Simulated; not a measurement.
# Electron–phonon scattering in YZnB in the AlB2 type

How good a conductor is YZnB in the AlB2 type when only phonons scatter, and how much computing does the answer need?

Calculated with an electronic-structure code; DFT LDA, scalar-relativistic, plane waves, PAW; PAW set soft_1.

The structure was built from a prototype and need not be the compound's stable phase.

## (1) The starting structure

It takes space group P-6m2 (No. 187, hexagonal). The conventional cell has a = 3.930 Å, b = 3.930 Å, c = 4.127 Å, α = 90.00°, β = 90.00°, γ = 120.00°. Nearest to Y lie 6 B at 3.07 Å and 6 Zn at 3.07 Å. Nearest to B lie 3 Zn at 2.27 Å and 6 Y at 3.07 Å. Zn has 3 B at 2.27 Å and 6 Y at 3.07 Å nearest. Farther neighbours are not listed.

As a file:

```cif
data_structure
_symmetry_space_group_name_H-M 'P 1'
_symmetry_Int_Tables_number 1
_cell_length_a 3.9303
_cell_length_b 3.9303
_cell_length_c 4.1268
_cell_angle_alpha 90.000
_cell_angle_beta 90.000
_cell_angle_gamma 120.000
_cell_volume 55.21
loop_
_atom_site_label
_atom_site_type_symbol
_atom_site_fract_x
_atom_site_fract_y
_atom_site_fract_z
_atom_site_occupancy
Y1 Y 0.00000 0.00000 0.00000 1
B2 B 0.33333 0.66667 0.50000 1
Zn3 Zn 0.66667 0.33333 0.50000 1
```

## (2) Rough relaxation

The start is far from rest, so a relaxation with loose thresholds does the first part.

The input, input.yaml:

```yaml
crystal:
  lattice:
    - [3.93025, 0.0, 0.0]
    - [-1.96512, 3.4037, 0.0]
    - [0.0, 0.0, 4.12676]
  atoms:
    - { symbol: "Y", position: [0.0, 0.0, 0.0] }
    - { symbol: B, position: [0.33333333, 0.66666667, 0.5] }
    - { symbol: Zn, position: [0.66666667, 0.33333333, 0.5] }
kpoints:
  mp_grid: { grid: [6, 6, 6] }
hamiltonian:
  xc: lda
  pseudopotentials: { kind: paw, paw: { folder: soft_1 }, xc_functional: pbe }
scf:
  occupations: { method: gaussian, width: 0.1 }
output:
  forces: true
  stress: true
  eigenvalues: true
relax:
  adjacent_minimum: "off"
  f_tol: 0.05
  max_steps: 80
  cell: { stress_tol: 0.5 }
```

On the command line:

```sh
$ dft run input.yaml --threads 4 --pin off --max-ram 12288MiB --backend cpu --events-out ev --progress --plain --runs-dir out
```

Numbers of over 12 decimals in the logs are rounded to 6 here.

The log of the run:

```text
The last accepted step is kept in <dir> (removed where the run ends without a failure and the disk answers)
Engine: dft, x86_64-unknown-linux-gnu
Pseudopotentials: kind: paw
Pseudopotential: Y, paw, valence charge 11, recommended cutoff 420 eV (normal), soft_1/Y.paw
Pseudopotential: B, paw, valence charge 3, recommended cutoff 420 eV (normal), soft_1/B.paw
Pseudopotential: Zn, paw, valence charge 12, recommended cutoff 420 eV (normal), soft_1/Zn.paw
Functional definition: SPW92
  exchange = slater_x
  correlation = pw_c
Crystal: 3 atoms, lattice volume = 55.205 Å³
Basis set: ecut = 420 eV, 1105 PW (Γ)
Bands: 17, of which v1, the nominal top of the filled ones, is band 13 counted from 1 (12 counted from 0)
Symmetry: 12 space group operations
Space group: P-6m2 (ITA 187), of the structure as read, at distance tolerance 3.8e-5 Å
k-points: 28 of 216 (time reversal used)
Non-local potential: Y, projectors of the file, l = 0: 3, l = 1: 2, l = 2: 2, l = 3: 1
Non-local potential: B, projectors of the file, l = 0: 2, l = 1: 2, l = 2: 1
Non-local potential: Zn, projectors of the file, l = 0: 2, l = 1: 2, l = 2: 3, l = 3: 1
PAW form: soft (Blöchl's): semilocal exchange-correlation on the pseudo side does not see the compensation charge
PAW frozen core: Y, regenerated for the run's functional, and the local potential with it (the file was generated under x = pbe(κ = 0.804, μ = 0.219515), c = pbe(β = 0.066725))
PAW frozen core: B, regenerated for the run's functional, and the local potential with it (the file was generated under x = pbe(κ = 0.804, μ = 0.219515), c = pbe(β = 0.066725))
PAW frozen core: Zn, regenerated for the run's functional, and the local potential with it (the file was generated under x = pbe(κ = 0.804, μ = 0.219515), c = pbe(β = 0.066725))
PAW one-centre angular grid: Y, 590 points (default); XC on 64 Gauss nodes
PAW one-centre angular grid: B, 110 points (default); XC on 64 Gauss nodes
PAW one-centre angular grid: Zn, 590 points (default); XC on 64 Gauss nodes
Initial density: superposition of atomic densities (chi_scale 0.1, normalization cell, long waves kept (reshape's long-wave potential 0.00 eV rms))
Initial wavefunctions: pseudopotential atomic-orbital guess
Functional: x = slater, c = lda
SCF iter   1: F=—  HF=-7142.922049 eV  |F-HF|=—  |Δ(HF+E_count)|=         —  Δρ=1.06e-1  dr2=5.24e0  ethr=3.10e-3  ⟨swp⟩=5.0  Hψ=2464  notcnv=0
preconditioner: auto → Kerker (q_TF=auto, 2.407 Å⁻¹)  [metal: Δε(μ)=0.047 eV  Ē_g=11.237 eV  σ=0.100 eV  W_gap=0.25  n_scr=20 (ndim 8)  ℏωp=24.5 eV  f_vac=0.000  D(μ)=3.12/eV (n_scr^D=28)]
SCF iter   2: F=—  HF=-7142.097194 eV  |F-HF|=—  |Δ(HF+E_count)|=   8.25e-1  Δρ=4.60e-2  dr2=4.68e-1  ethr=3.10e-3  ⟨swp⟩=3.2  Hψ=1192  notcnv=0  defer=3
SCF iter   3: F=—  HF=-7141.806421 eV  |F-HF|=—  |Δ(HF+E_count)|=   2.91e-1  Δρ=1.38e-2  dr2=1.40e-1  ethr=1.80e-3  ⟨swp⟩=2.0  Hψ=1055  notcnv=0  defer=3
SCF iter   4: F=—  HF=-7141.782561 eV  |F-HF|=—  |Δ(HF+E_count)|=   2.39e-2  Δρ=6.95e-3  dr2=1.61e-2  ethr=5.39e-4  ⟨swp⟩=2.4  Hψ=953  notcnv=0  defer=3
SCF iter   5: F=—  HF=-7141.790647 eV  |F-HF|=—  |Δ(HF+E_count)|=   8.09e-3  Δρ=4.21e-3  dr2=6.10e-3  ethr=6.20e-5  ⟨swp⟩=2.0  Hψ=741  notcnv=0  defer=3
SCF iter   6: F=—  HF=-7141.789030 eV  |F-HF|=—  |Δ(HF+E_count)|=   1.62e-3  Δρ=3.67e-4  dr2=5.88e-5  ethr=2.35e-5  ⟨swp⟩=2.0  Hψ=835  notcnv=0  defer=3
SCF iter   7: F=—  HF=-7141.789038 eV  |F-HF|=—  |Δ(HF+E_count)|=   7.88e-6  Δρ=7.49e-5  dr2=4.65e-6  ethr=2.26e-7  ⟨swp⟩=2.0  Hψ=576  notcnv=0  defer=3
SCF iter   8: F=—  HF=-7141.789037 eV  |F-HF|=—  |Δ(HF+E_count)|=   1.35e-6  Δρ=1.93e-5  dr2=4.15e-7  ethr=1.79e-8  ⟨swp⟩=2.6  Hψ=773  notcnv=0  defer=3
SCF iter   9: F=-7141.789036 eV  HF=-7141.789036 eV  |F-HF|=6.60e-9  |Δ(HF+E_count)|=   1.05e-7  Δρ=3.94e-6  dr2=1.30e-8  ethr=3.85e-10  ⟨swp⟩=5.3  Hψ=2165  notcnv=0
SCF 1 converged in 9 iterations: F = -7141.789036 eV  dr2 = 1.30e-8
  greatest PAW one-centre occupation: 0.992 electrons in one spin orbital (limit 2), on the Y atom at site 0 (counted from 0), in its partial waves of l = 0
relax step   1: F+E_penalty+E_count = -7141.78903649 eV  Δ(F+E_penalty+E_count) = +0.000e0 eV  max|allowed force component| = 2.220e-16 eV/Å  Δτ_max = 0.0000 Å  P = -15.424 GPa  Ω = 55.205 Å³  (9 SCF iters, dr2 threshold 1.00e-7 eV, accepted)
Crystal: 3 atoms, lattice volume = 47.659 Å³
Basis set: ecut = 420 eV, 925 PW (Γ)
Initial density: handed on by an earlier stage of this run
Initial wavefunctions: those handed on with the density
iter 1 solved again at ethr=1.03e-3 eV; its pass at ethr=3.10e-3 eV (dr2=2.67e-1 eV) is discarded
SCF iter   1: F=—  HF=-7142.360946 eV  |F-HF|=—  |Δ(HF+E_count)|=         —  Δρ=2.44e-2  dr2=2.68e-1  ethr=1.03e-3  ⟨swp⟩=1.0  Hψ=3350  notcnv=0
preconditioner: auto → none  [metal: Δε(μ)=0.081 eV  Ē_g=12.548 eV  σ=0.100 eV  W_gap=0.43  n_scr=8 (ndim 8)  ℏωp=26.4 eV  f_vac=0.000  D(μ)=2.24/eV (n_scr^D=20)]
SCF iter   2: F=—  HF=-7142.295019 eV  |F-HF|=—  |Δ(HF+E_count)|=   6.59e-2  Δρ=6.30e-3  dr2=6.86e-3  ethr=1.03e-3  ⟨swp⟩=2.0  Hψ=838  notcnv=0
SCF iter   3: F=—  HF=-7142.290528 eV  |F-HF|=—  |Δ(HF+E_count)|=   4.49e-3  Δρ=1.35e-3  dr2=7.81e-4  ethr=2.64e-5  ⟨swp⟩=2.0  Hψ=987  notcnv=0
SCF iter   4: F=—  HF=-7142.290492 eV  |F-HF|=—  |Δ(HF+E_count)|=   3.56e-5  Δρ=6.34e-4  dr2=6.74e-5  ethr=3.00e-6  ⟨swp⟩=2.0  Hψ=671  notcnv=0
SCF iter   5: F=—  HF=-7142.290598 eV  |F-HF|=—  |Δ(HF+E_count)|=   1.06e-4  Δρ=2.92e-4  dr2=2.14e-5  ethr=2.59e-7  ⟨swp⟩=2.0  Hψ=717  notcnv=0
SCF iter   6: F=—  HF=-7142.290609 eV  |F-HF|=—  |Δ(HF+E_count)|=   1.08e-5  Δρ=7.38e-5  dr2=3.23e-6  ethr=8.23e-8  ⟨swp⟩=2.0  Hψ=719  notcnv=0
SCF iter   7: F=-7142.290608 eV  HF=-7142.290608 eV  |F-HF|=8.75e-9  |Δ(HF+E_count)|=   7.30e-7  Δρ=5.61e-6  dr2=9.33e-9  ethr=1.15e-9  ⟨swp⟩=3.6  Hψ=1970  notcnv=0
SCF 2 converged in 7 iterations: F = -7142.290608 eV  dr2 = 9.33e-9
relax step   2: F+E_penalty+E_count = -7142.29060837 eV  Δ(F+E_penalty+E_count) = -5.016e-1 eV  max|allowed force component| = 7.401e-17 eV/Å  Δτ_max = 0.0000 Å  P = -4.227 GPa  Ω = 47.659 Å³  energy of the carried Pulay correction = +1.830e-3 eV  (7 SCF iters, dr2 threshold 3.00e-7 eV, accepted)
Crystal: 3 atoms, lattice volume = 45.452 Å³
Basis set: ecut = 420 eV, 877 PW (Γ)
iter 1 solved again at ethr=1.72e-4 eV; its pass at ethr=3.10e-3 eV (dr2=4.47e-2 eV) is discarded
SCF iter   1: F=—  HF=-7142.331099 eV  |F-HF|=—  |Δ(HF+E_count)|=         —  Δρ=1.04e-2  dr2=4.50e-2  ethr=1.72e-4  ⟨swp⟩=1.0  Hψ=3142  notcnv=0
preconditioner: auto → none  [metal: Δε(μ)=0.037 eV  Ē_g=12.882 eV  σ=0.100 eV  W_gap=0.21  n_scr=8 (ndim 8)  ℏωp=27.0 eV  f_vac=0.000  D(μ)=1.64/eV (n_scr^D=20)]
SCF iter   2: F=—  HF=-7142.320027 eV  |F-HF|=—  |Δ(HF+E_count)|=   1.11e-2  Δρ=3.05e-3  dr2=1.90e-3  ethr=1.72e-4  ⟨swp⟩=2.0  Hψ=826  notcnv=0
SCF iter   3: F=—  HF=-7142.319049 eV  |F-HF|=—  |Δ(HF+E_count)|=   9.79e-4  Δρ=8.25e-4  dr2=2.75e-4  ethr=7.29e-6  ⟨swp⟩=2.0  Hψ=867  notcnv=0
SCF iter   4: F=—  HF=-7142.319008 eV  |F-HF|=—  |Δ(HF+E_count)|=   4.12e-5  Δρ=3.11e-4  dr2=2.23e-5  ethr=1.06e-6  ⟨swp⟩=2.0  Hψ=681  notcnv=0
SCF iter   5: F=—  HF=-7142.319024 eV  |F-HF|=—  |Δ(HF+E_count)|=   1.66e-5  Δρ=1.20e-4  dr2=3.20e-6  ethr=8.59e-8  ⟨swp⟩=2.0  Hψ=717  notcnv=0
SCF iter   6: F=—  HF=-7142.319026 eV  |F-HF|=—  |Δ(HF+E_count)|=   1.69e-6  Δρ=2.52e-5  dr2=4.28e-7  ethr=1.23e-8  ⟨swp⟩=2.0  Hψ=719  notcnv=0
SCF iter   7: F=-7142.319026 eV  HF=-7142.319026 eV  |F-HF|=7.22e-10  |Δ(HF+E_count)|=   8.42e-8  Δρ=1.68e-6  dr2=9.15e-10  ethr=1.15e-9  ⟨swp⟩=4.9  Hψ=1869  notcnv=0
SCF 3 converged in 7 iterations: F = -7142.319026 eV  dr2 = 9.15e-10
relax step   3: F+E_penalty+E_count = -7142.31902591 eV  Δ(F+E_penalty+E_count) = -2.842e-2 eV  max|allowed force component| = 1.295e-16 eV/Å  Δτ_max = 0.0000 Å  P = +1.804 GPa  Ω = 45.452 Å³  energy of the carried Pulay correction = +2.425e-3 eV  (7 SCF iters, dr2 threshold 3.00e-7 eV, accepted)
[...]
relax step   4: F+E_penalty+E_count = -7142.32549043 eV  Δ(F+E_penalty+E_count) = -6.465e-3 eV  max|allowed force component| = 6.476e-17 eV/Å  Δτ_max = 0.0000 Å  P = -0.071 GPa  Ω = 46.063 Å³  energy of the carried Pulay correction = +2.257e-3 eV  (6 SCF iters, dr2 threshold 3.00e-7 eV, accepted)
Initial wavefunctions: pseudopotential atomic-orbital guess (no wavefunctions were taken with the density)
iter 1 solved again at ethr=9.04e-8 eV; its pass at ethr=3.10e-3 eV (dr2=2.35e-5 eV) is discarded
SCF iter   1: F=—  HF=-7142.323832 eV  |F-HF|=—  |Δ(HF+E_count)|=         —  Δρ=1.78e-4  dr2=3.02e-6  ethr=9.04e-8  ⟨swp⟩=3.1  Hψ=3823  notcnv=0
preconditioner: auto → none  [metal: Δε(μ)=0.047 eV  Ē_g=12.944 eV  σ=0.100 eV  W_gap=0.26  n_scr=8 (ndim 8)  ℏωp=26.8 eV  f_vac=0.000  D(μ)=1.53/eV (n_scr^D=8)]
SCF iter   2: F=—  HF=-7142.323833 eV  |F-HF|=—  |Δ(HF+E_count)|=   1.24e-6  Δρ=1.33e-4  dr2=2.76e-6  ethr=1.16e-8  ⟨swp⟩=2.0  Hψ=648  notcnv=0
SCF iter   3: F=—  HF=-7142.323834 eV  |F-HF|=—  |Δ(HF+E_count)|=   9.96e-7  Δρ=8.94e-5  dr2=1.97e-6  ethr=1.06e-8  ⟨swp⟩=2.0  Hψ=683  notcnv=0
iter 4 did not close the SCF: its close was put off for the readings that it lacked (scf_convergence_deferred on its scf_iter line)
SCF iter   4: F=-7142.323834 eV  HF=-7142.323834 eV  |F-HF|=9.46e-11  |Δ(HF+E_count)|=   8.45e-7  Δρ=3.62e-6  dr2=2.08e-9  ethr=7.59e-9  ⟨swp⟩=2.0  Hψ=644  notcnv=0
iter 5 did not close the SCF: its close was put off for the readings that it lacked (scf_convergence_deferred on its scf_iter line)
SCF iter   5: F=-7142.323834 eV  HF=-7142.323834 eV  |F-HF|=8.55e-11  |Δ(HF+E_count)|=   1.03e-9  Δρ=9.37e-7  dr2=2.54e-10  ethr=8.01e-12  ⟨swp⟩=2.0  Hψ=729  notcnv=0
SCF iter   6: F=-7142.323834 eV  HF=-7142.323834 eV  |F-HF|=2.73e-12  |Δ(HF+E_count)|=  2.73e-12  Δρ=2.42e-7  dr2=9.73e-12  ethr=1.00e-12  ⟨swp⟩=2.0  Hψ=1435  notcnv=0
SCF 5 converged in 6 iterations: F = -7142.323834 eV  dr2 = 9.73e-12
relax step   5: F+E_penalty+E_count = -7142.32383356 eV  Δ(F+E_penalty+E_count) = +1.657e-3 eV  max|allowed force component| = 1.172e-16 eV/Å  Δτ_max = 0.0000 Å  P = -0.091 GPa  Ω = 46.063 Å³  stress off target by 1.97e-1 GPa  SCF on the basis re-selected at this cell (its energy is not comparable with the rows above)  (6 SCF iters)
basis re-selected at this cell: Δ(F+E_penalty+E_count) = +1.657e-3 eV, ΔP = -0.020 GPa vs the last step (what re-selecting the basis moved, of the pressure what is left beyond the Pulay correction that the steps carried, after the strain that the cell walked since its last selection, with what the two solves' SCF thresholds leave and, on support functions, any second-order correction that the steps lacked; it is no measure of the basis error at this ecutwfc). The dense FFT grid was sized anew with the basis: this SCF ran on 25×25×27 points, the steps before it on 27×27×30, so part of this shift can come from that change (see relax.cell in the input reference). [rest of the remark cut]
SCF converged after 6 iterations
Free energy (F): -7142.323834 eV
Harris-Foulkes:  -7142.323834 eV  (|F-HF|=2.73e-12)
Internal energy: -7142.316199 eV  (E = F + TS)
E sigma→0 (E₀):  -7142.320016 eV
Entropy (-TS):   -0.007635 eV (-2.545 meV/atom)
Fermi energy:    11.254083 eV
--- Per-component energies (eV) ---
  E_band       = -19.587802
  E_kinetic    = 516.240928
  E_local      = -2416.590249  (includes V_loc(G=0)·N_el)
  E_nonlocal   = 853.093859
  E_hartree    = 893.067702
  E_xc         = -290.249397
  E_vxc        = -298.787875  (∫ρ·V_xc dr)
  E_paw        = -4607.322303  (= ΣΔE_a)
  E_vpaw       = -459.679658  (= ΣTr[D̂ρ^β])
  E_aug_tail   = -0.000248  (compensation charges beyond the density's cutoff)
  E_ewald      = -2092.489053
  E_core_change = 1.932563  (= ΣΔE_core)
  E_smearing   = -0.007635  (= −TS)
  E_closure    = -0.000000  (closes the sum)
  Σ components = -7142.323834   (vs F -7142.323834, Δ=0.00e0)
--- Forces (eV/Å), atoms counted from 1 ---
  atom   1  Y     -0.00000000    -0.00000000     0.00000000
  atom   2  B     -0.00000000     0.00000000     0.00000000
  atom   3  Zn     0.00000000     0.00000000     0.00000000
  max |Σ_I F_I| component: 1.85e-17 eV/Å
--- Stress (GPa, compression-positive) ---
       -0.196786      -0.000000       0.000000
       -0.000000      -0.196786       0.000000
        0.000000       0.000000       0.120869
  P = ⅓ Tr σ = -0.0909 GPa (-0.909 kbar)
--- Band table (eV; the first three rows and the last of 28) ---
  k-point 0: bands = [... 9 lower, 4.0998, 11.2329, 11.2803, 11.4479, 11.4479, 15.5420, 15.6674, 15.6674]
  k-point 1: bands = [... 9 lower, 4.0969, 9.5310, 11.6865, 11.6865, 12.7173, 14.7421, 14.7421, 15.7869]
  k-point 2: bands = [... 9 lower, 4.3481, 7.8207, 12.3510, 12.3510, 13.9136, 13.9136, 14.0293, 15.1437]
  k-point 27: bands = [... 9 lower, 6.0046, 6.2258, 9.2763, 10.3432, 10.9697, 16.3744, 16.9264, 17.0373]
--- Relaxed structure (4 steps of the walk, 4 accepted, 1 SCFs on fresh bases) ---
  F+E_penalty+E_count = -7142.32383356 eV   max|allowed force component| = 1.172e-16 eV/Å   (the final SCF, on the basis selected at the relaxed cell)
  cell:  # Å, volume = 46.0627 Å³
    - [3.671314, -2.696562814154223e-6, 0.0]
    - [-1.835655, 3.179453, 0.0]
    - [0.0, 0.0, 3.946165]
  atoms:
    - { symbol: Y, position: [0, 0, 0.0] }
    - { symbol: B, position: [0.333333, 0.666667, 0.5] }
    - { symbol: Zn, position: [0.666667, 0.333333, 0.5] }
```

It took 2.7 s on 4 threads of AMD EPYC 9R14 (Zen 4), shared host; peak memory 0.52 GiB.

Relaxation path:

```
step  energy less that of the first step (eV)  largest force component (eV/Å)  pressure (GPa)  volume (Å³)
   1                                   0.0000                          0.0000          -15.42        55.21
   2                                  -0.5016                          0.0000           -4.23        47.66
   3                                  -0.5300                          0.0000            1.80        45.45
   4                                  -0.5365                          0.0000           -0.07        46.06
  5*                                  -0.5348                          0.0000           -0.09        46.06
```

Relaxation steps marked * repeat the geometry before them on a plane-wave basis chosen anew for their cell, so energy and pressure can jump there.

The run keeps the 12 symmetry operations that it works with, so distortions that break them were not tested.

```
conventional cell, symmetrised  before  after   change
                         a (Å)   3.930  3.671   -6.6 %
                         b (Å)   3.930  3.671   -6.6 %
                         c (Å)   4.127  3.946   -4.4 %
              volume (Å³/atom)   18.40  15.35  -16.6 %
```

Final coordinates:

```
Y B Zn
1.0
     3.67131    0.00000    0.00000
    -1.83565    3.17945    0.00000
     0.00000    0.00000    3.94617
Y B Zn
1 1 1
Direct
  0.00000 0.00000 0.00000
  0.33333 0.66667 0.50000
  0.66667 0.33333 0.50000
```

Numbers from this step:

| Quantity | Value |
| --- | --- |
| pressure | -0.09090 GPa |
| volume per atom | 15.35 Å³/atom |
| metallic on mesh | yes |
| gap on the k-mesh | 0 eV |

The largest force is now zero by symmetry and the largest stress component 0.20 GPa.

## (3) Relaxation

Lattice constant and positions set the bands and the force constants, so the cell is relaxed first.

input.yaml, the sections that differ from step 2:

```yaml
crystal:
  lattice:
    - [3.6713143679, -2.6966e-06, 0.0]
    - [-1.8356548487, 3.1794528562, 0.0]
    - [0.0, 0.0, 3.9461653375]
  atoms:
    - { symbol: "Y", position: [0.0, 0.0, 0.0] }
    - { symbol: B, position: [0.3333333333, 0.6666666667, 0.5] }
    - { symbol: Zn, position: [0.6666666667, 0.3333333333, 0.5] }
kpoints:
  mp_grid: { grid: [9, 9, 8] }
relax:
  adjacent_minimum: "off"
  f_tol: 0.005
  max_steps: 80
  cell: { stress_tol: 0.05 }
# hamiltonian, scf, output: as in step 2
```

The log of the run:

```text
[the first part of the log is left out]
  E_paw        = -4607.406615  (= ΣΔE_a)
  E_vpaw       = -459.808177  (= ΣTr[D̂ρ^β])
  E_aug_tail   = -0.000257  (compensation charges beyond the density's cutoff)
  E_ewald      = -2094.659433
  E_core_change = 1.932563  (= ΣΔE_core)
  E_smearing   = -0.011751  (= −TS)
  E_closure    = -0.000000  (closes the sum)
  Σ components = -7142.319247   (vs F -7142.319247, Δ=0.00e0)
[...]
--- Stress (GPa, compression-positive) ---
        0.041518       0.000000      -0.000000
        0.000000       0.041518       0.000000
       -0.000000       0.000000       0.020659
  P = ⅓ Tr σ = 0.0346 GPa (0.346 kbar)
--- Band table (eV; the first three rows and the last of 60) ---
[...]
--- Relaxed structure (3 steps of the walk, 3 accepted, 1 SCFs on fresh bases) ---
[...]
cell:  # Å, volume = 45.9317 Å³
    - [3.677116, -2.7008185377488185e-6, 2.993715201724695e-19]
    - [-1.838556, 3.184477, -1.4968556965894743e-19]
    - [3.2178380752813313e-19, 0, 3.922539]
  atoms:
    - { symbol: Y, position: [0, 0, 0] }
    - { symbol: B, position: [0.333333, 0.666667, 0.5] }
    - { symbol: Zn, position: [0.666667, 0.333333, 0.5] }
```

Run time: 3.6 s. Hardware: 4 threads; peak memory 0.56 GiB; 13 s of CPU time.

Step by step:

```
step  energy less that of the first step (eV)  largest force component (eV/Å)  pressure (GPa)  volume (Å³)
   1                                   0.0000                          0.0000           -0.22        46.06
   2                                  -0.0002                          0.0000            0.70        45.67
   3                                  -0.0008                          0.0000            0.04        45.93
   4                                  -0.0007                          0.0000            0.03        45.93
```

The log counts 1 steps on a newly chosen plane-wave basis, not all of them marked here; energy and pressure can jump at such steps.

```
conventional cell, symmetrised  before  after  change
                         a (Å)   3.671  3.677  +0.2 %
                         b (Å)   3.671  3.677  +0.2 %
                         c (Å)   3.946  3.923  -0.6 %
              volume (Å³/atom)   15.35  15.31  -0.3 %
```

The relaxed structure:

```cif
data_structure
_symmetry_space_group_name_H-M 'P 1'
_symmetry_Int_Tables_number 1
_cell_length_a 3.6771
_cell_length_b 3.6771
_cell_length_c 3.9225
_cell_angle_alpha 90.000
_cell_angle_beta 90.000
_cell_angle_gamma 120.000
_cell_volume 45.93
loop_
_atom_site_label
_atom_site_type_symbol
_atom_site_fract_x
_atom_site_fract_y
_atom_site_fract_z
_atom_site_occupancy
Y1 Y 0.00000 0.00000 0.00000 1
B2 B 0.33333 0.66667 0.50000 1
Zn3 Zn 0.66667 0.33333 0.50000 1
```

This step gave:

| Quantity | Value |
| --- | --- |
| pressure | 0.03456 GPa |
| volume per atom | 15.31 Å³/atom |

The largest force is now zero by symmetry and the largest stress component 0.042 GPa.

[end of part 1 of 4]

[Logs are printed without paths, hosts, clocks, repeated set-up lines and the standing remarks that a program may print on its own settings, such as how far it seeks lower states.]

[Hosts, paths, dates, database ids (printed as entryN), source tags and the programs' standing remarks are cut or masked in the printed files.]
